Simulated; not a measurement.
# Ge chain started as a zigzag under tension and compression, part 2 of 2

Does stretching change the magnetism or the channel count of the Ge chain started as a zigzag?

DFT PBE, plane waves, PAW; relaxation of a chain's period (the session's first sound run).

So far, conductance of the lead as this run defines it (G₀): step 4 (At a set period, period over the relaxed period 0.88 …) 3.38; step 8 (period over the relaxed period 0.96, k-mesh 1×1×21) 2.00; step 10 (period over the relaxed period 1, k-mesh 1×1×21) 2.00; step 12 (period over the relaxed period 1.04, k-mesh 1×1×20) 2.00; step 14 (period over the relaxed period 1.08, k-mesh 1×1×19) 2.00.

In doubt: warnings of the run leave room for a lower electronic state (step 3), so energies may not be the lowest and differences between runs may mislead.

### 15. Strain along the wire, period over the relaxed period 1.13, k-mesh 1×1×18

This step: DFT PBE, plane waves, PAW; relaxation at a fixed period.

The period is set to 1.13 times the relaxed one and the atoms relax within it: the two rows can move towards or away from each other, so bond angles take up part of the strain.

The cell differs from the one that the last finished run ended in (c 4.306 → 4.506 Å).

input.yaml reads:

```yaml
crystal:
  lattice:
    - [9.0, 0.0, 0.0]
    - [0.0, 7.5, 0.0]
    - [0.0, 0.0, 4.505687232]
  atoms:
    - { symbol: Ge, position: [0.42951899, 0.5, 0.0], spin: 0.3 }
    - { symbol: Ge, position: [0.57048101, 0.5, 0.5], spin: 0.3 }
magnetization:
  spin_polarized: true
kpoints:
  mp_grid: { grid: [1, 1, 18] }
scf:
  occupations: { method: fermi_dirac, width: 0.05 }
hamiltonian:
  xc: pbe
relax:
  max_steps: 40
```

The run is started by

```bash
> dft run input.yaml --threads 4 --pin off --max-ram 8192MiB --backend cpu --events-out ev --progress --plain --runs-dir out
```

The job ended after 6.7 s (4 threads of Arm Neoverse V2, shared host; peak memory 0.58 GiB; 25 s of CPU time).

The relaxation ends 29 meV an atom lower, with a largest force component of 0.0013 eV/Å.

### 16. The chain at a fixed length, period over the relaxed period 1.13, k-mesh 1×1×18

This step: DFT PBE, plane waves, PAW; channels and complex bands of a perfect chain.

The period is set to 1.13 times the relaxed one: the two rows can move towards or away from each other, so bond angles take up part of the strain.

input.yaml, the sections that differ from step 15:

```yaml
crystal:
  lattice:
    - [9.0, 0.0, 0.0]
    - [0.0, 7.5, 0.0]
    - [0.0, 0.0, 4.505687232]
  atoms:
    - { symbol: Ge, position: [0.439204983, 0.5, 0.0], spin: 0.3 }
    - { symbol: Ge, position: [0.560795017, 0.5, 0.5], spin: 0.3 }
output:
  transmission:
    e_range: [-2, 2]
    de: 0.035
    kmesh: [1, 1]
    reduced_basis: true
    leads: [[0, 0]]
  stress: true
# magnetization, kpoints, scf, hamiltonian: as in step 15
# relax: removed
```

It took 35 s on 4 threads; peak memory 0.61 GiB.

Open channels of the lead against energy, zero at the Fermi level:

```csv
energy (eV),spin up,spin down
-2.000,1,1
-1.790,1,1
-1.615,1,1
-1.405,1,1
-1.195,1,1
-0.985,2,2
-0.810,2,2
-0.600,2,2
-0.390,2,2
-0.215,2,2
-0.005,2,2
0.205,2,2
0.415,2,2
0.590,3,3
0.800,3,3
1.010,3,3
1.185,3,3
1.395,3,3
1.605,2,2
1.815,2,2
```

At the computed energy nearest the Fermi level there are 2 spin-up and 2 spin-down channels, and the thermal average gives 2.00 G₀. The change of length costs 0.312 eV a cell and leaves no moment.

### 17. At a strained period, period over the relaxed period 1.2, k-mesh 1×1×17

This step: DFT PBE, plane waves, PAW; relaxation at a fixed period.

The period is set to 1.2 times the relaxed one and the atoms relax within it: the two rows can move towards or away from each other, so bond angles take up part of the strain.

The cell differs from the one that the last finished run ended in (c 4.506 → 4.785 Å).

input.yaml, the sections that differ from step 16:

```yaml
crystal:
  lattice:
    - [9.0, 0.0, 0.0]
    - [0.0, 7.5, 0.0]
    - [0.0, 0.0, 4.7848006003]
  atoms:
    - { symbol: Ge, position: [0.42951899, 0.5, 0.0], spin: 0.3 }
    - { symbol: Ge, position: [0.57048101, 0.5, 0.5], spin: 0.3 }
kpoints:
  mp_grid: { grid: [1, 1, 17] }
relax:
  max_steps: 40
# magnetization, scf, hamiltonian: as in step 16
# output: removed
```

It took 6.7 s on 4 threads; peak memory 0.59 GiB; 25 s of CPU time.

The relaxation ends 52 meV an atom lower, with a largest force component of 8.4e-4 eV/Å.

### 18. The chain at a fixed length, period over the relaxed period 1.2, k-mesh 1×1×17

This step: DFT PBE, plane waves, PAW; channels and complex bands of a perfect chain.

The period is set to 1.2 times the relaxed one: the two rows can move towards or away from each other, so bond angles take up part of the strain.

input.yaml, the sections that differ from step 17:

```yaml
crystal:
  lattice:
    - [9.0, 0.0, 0.0]
    - [0.0, 7.5, 0.0]
    - [0.0, 0.0, 4.7848006003]
  atoms:
    - { symbol: Ge, position: [0.4507416147, 0.5, 0.0], spin: 0.3 }
    - { symbol: Ge, position: [0.5492583853, 0.5, 0.5], spin: 0.3 }
output:
  transmission:
    e_range: [-2, 2]
    de: 0.035
    kmesh: [1, 1]
    reduced_basis: true
    leads: [[0, 0]]
  stress: true
# magnetization, kpoints, scf, hamiltonian: as in step 17
# relax: removed
```

The job ended after 33 s (4 threads; peak memory 0.59 GiB; 2 min of CPU time).

At the computed energy nearest the Fermi level there are 3 spin-up and 3 spin-down channels, and the thermal average gives 2.99 G₀. The change of length costs 0.645 eV a cell and leaves no moment.

Between step 4 and this run (period over the relaxed period 1.2 and k-mesh 1×1×17) the value for the conductance of the lead as this run defines it moves from 3.38 G₀ to 2.99 G₀ (-11 %).

### 19. Strain along the wire, period over the relaxed period 1.3, k-mesh 1×1×16

This step: DFT PBE, plane waves, PAW; relaxation at a fixed period.

The period is set to 1.3 times the relaxed one and the atoms relax within it: the two rows can move towards or away from each other, so bond angles take up part of the strain.

The cell differs from the one that the last finished run ended in (c 4.785 → 5.184 Å).

input.yaml, the sections that differ from step 18:

```yaml
crystal:
  lattice:
    - [9.0, 0.0, 0.0]
    - [0.0, 7.5, 0.0]
    - [0.0, 0.0, 5.1835339837]
  atoms:
    - { symbol: Ge, position: [0.42951899, 0.5, 0.0], spin: 0.3 }
    - { symbol: Ge, position: [0.57048101, 0.5, 0.5], spin: 0.3 }
kpoints:
  mp_grid: { grid: [1, 1, 16] }
relax:
  max_steps: 40
# magnetization, scf, hamiltonian: as in step 18
# output: removed
```

It took 19 s on 4 threads; peak memory 0.62 GiB.

The relaxation ends 186 meV an atom lower, with a largest force component of 2.9e-4 eV/Å.

### 20. Comparing the runs

Times are for 4 threads of Arm Neoverse V2, shared host. The runs compared:

```csv
no.,period over the relaxed period,k-mesh,free energy less the lowest (eV),time,memory (GiB)
1,0.88,1×1×23,0.2852,19 s,0.52
2,0.92,1×1×22,0.1768,5.9 s,0.52
3,0.96,1×1×21,0.04356,5.4 s,0.53
4,1,1×1×21,0,4.5 s,0.53
5,1.04,1×1×20,0.03139,5.7 s,0.56
6,1.08,1×1×19,0.1234,5.4 s,0.55
7,1.13,1×1×18,0.3111,6.7 s,0.58
8,1.2,1×1×17,0.6423,6.7 s,0.59
9,1.3,1×1×16,0.9850,19 s,0.62
```

### 21. The chain at a fixed length, period over the relaxed period 1.3, k-mesh 1×1×16

This step: DFT PBE, plane waves, PAW; channels and complex bands of a perfect chain.

The period is set to 1.3 times the relaxed one: the two rows can move towards or away from each other, so bond angles take up part of the strain.

input.yaml, the sections that differ from step 19:

```yaml
crystal:
  lattice:
    - [9.0, 0.0, 0.0]
    - [0.0, 7.5, 0.0]
    - [0.0, 0.0, 5.1835339837]
  atoms:
    - { symbol: Ge, position: [0.5000121672, 0.5, 0.0], spin: 0.3 }
    - { symbol: Ge, position: [0.4999878328, 0.5, 0.5], spin: 0.3 }
output:
  transmission:
    e_range: [-2, 2]
    de: 0.035
    kmesh: [1, 1]
    reduced_basis: true
    leads: [[0, 0]]
  stress: true
# magnetization, kpoints, scf, hamiltonian: as in step 19
# relax: removed
```

Elapsed: 32 s, on 4 threads; peak memory 0.6 GiB; 1.9 min of CPU time.

Table of open channels of the lead by energy, zero at the Fermi level:

```csv
energy (eV),spin up,spin down
-2.000,1,1
-1.790,1,1
-1.615,1,1
-1.405,1,1
-1.195,1,1
-0.985,1,1
-0.810,1,1
-0.600,3,3
-0.390,3,3
-0.215,3,3
-0.005,3,3
0.205,3,3
0.415,3,3
0.590,3,3
0.800,3,3
1.010,3,3
1.185,3,3
1.395,3,3
1.605,3,3
1.815,3,3
```

At the computed energy nearest the Fermi level there are 3 spin-up and 3 spin-down channels, and the thermal average gives 3.00 G₀. The change of length costs 0.988 eV a cell and leaves no moment.

Between step 4 and this run (period over the relaxed period 1.3 and k-mesh 1×1×16) the value for the conductance of the lead as this run defines it moves from 3.38 G₀ to 3.00 G₀ (-11 %).

### 22. Comparing the runs

Times are for 4 threads of Arm Neoverse V2, shared host. Results by setting:

```csv
no.,period over the relaxed period,conductance of the lead as this run defines it (G₀),absolute moment (μB),energy at zero smearing less the lowest (eV),time,memory (GiB)
1,0.88,3.375,0.5233,0.2793,52 s,0.68
2,0.92,2.005,0,0.1755,47 s,0.63
3,0.96,2.000,0,0.04361,42 s,0.61
4,1,2.000,0,0,40 s,0.59
5,1.04,2.000,0,0.02992,46 s,0.63
6,1.08,2.000,0,0.1202,45 s,0.62
7,1.13,2.000,0,0.3118,35 s,0.61
8,1.2,2.991,0,0.6451,33 s,0.59
9,1.3,3.000,0,0.9883,32 s,0.6
```

### 23. The same system on other settings

This step: DFT PBE, plane waves, PAW; channels and complex bands of a perfect chain; changed: crystal.atoms[0].symbol = "GEx", scf.max_iter = 80.

The input of the run at the relaxed period is made doubtful on purpose.

input.yaml, the sections that differ from step 21:

```yaml
crystal:
  lattice:
    - [9.0, 0.0, 0.0]
    - [0.0, 7.5, 0.0]
    - [0.0, 0.0, 3.9873338336]
  atoms:
    - { symbol: GEx, position: [0.4299443168, 0.5, 0.0], spin: 0.3 }
    - { symbol: Ge, position: [0.5700556832, 0.5, 0.5], spin: 0.3 }
kpoints:
  mp_grid: { grid: [1, 1, 21] }
scf:
  occupations: { method: fermi_dirac, width: 0.05 }
  max_iter: 80
# magnetization, hamiltonian, output: as in step 21
```

It took 0.01 s on 4 threads; peak memory 0.06 GiB.

The input was rejected at the start.

The program's message: “Error: YAML parse error: error: line 7 column 17: `GEx` is not an element symbol (H … Og, case-exact)”

The change that led to it: crystal.atoms[0].symbol = "GEx".

### 24. What came out

```yaml
relaxed_cell_length: 3.987 Å
conductance_at_period_x_0p88: 3.38 G₀
conductance_at_period_x_1p0: 2.00 G₀
conductance_at_period_x_1p13: 2.00 G₀
conductance_at_period_x_1p3: 3.00 G₀
absolute_moment_at_period_x_0p88: 0.523 μB
absolute_moment_at_period_x_1p0: 0 μB
absolute_moment_at_period_x_1p3: 0 μB
```

At the relaxed period it forms two rows 1.27 Å apart, with 2.36 Å between atoms of unlike rows and 3.99 Å along a row: a zigzag. Transport is coherent and elastic here: the atoms are frozen, so scattering by vibrations plays no part. No search over magnetic orders was made; another may lie lower.

[Logs are printed without paths, hosts, clocks, repeated set-up lines and the standing remarks that a program may print on its own settings, such as how far it seeks lower states.]

[Hosts, paths, dates, database ids (printed as entryN), source tags and the programs' standing remarks are cut or masked in the printed files.]
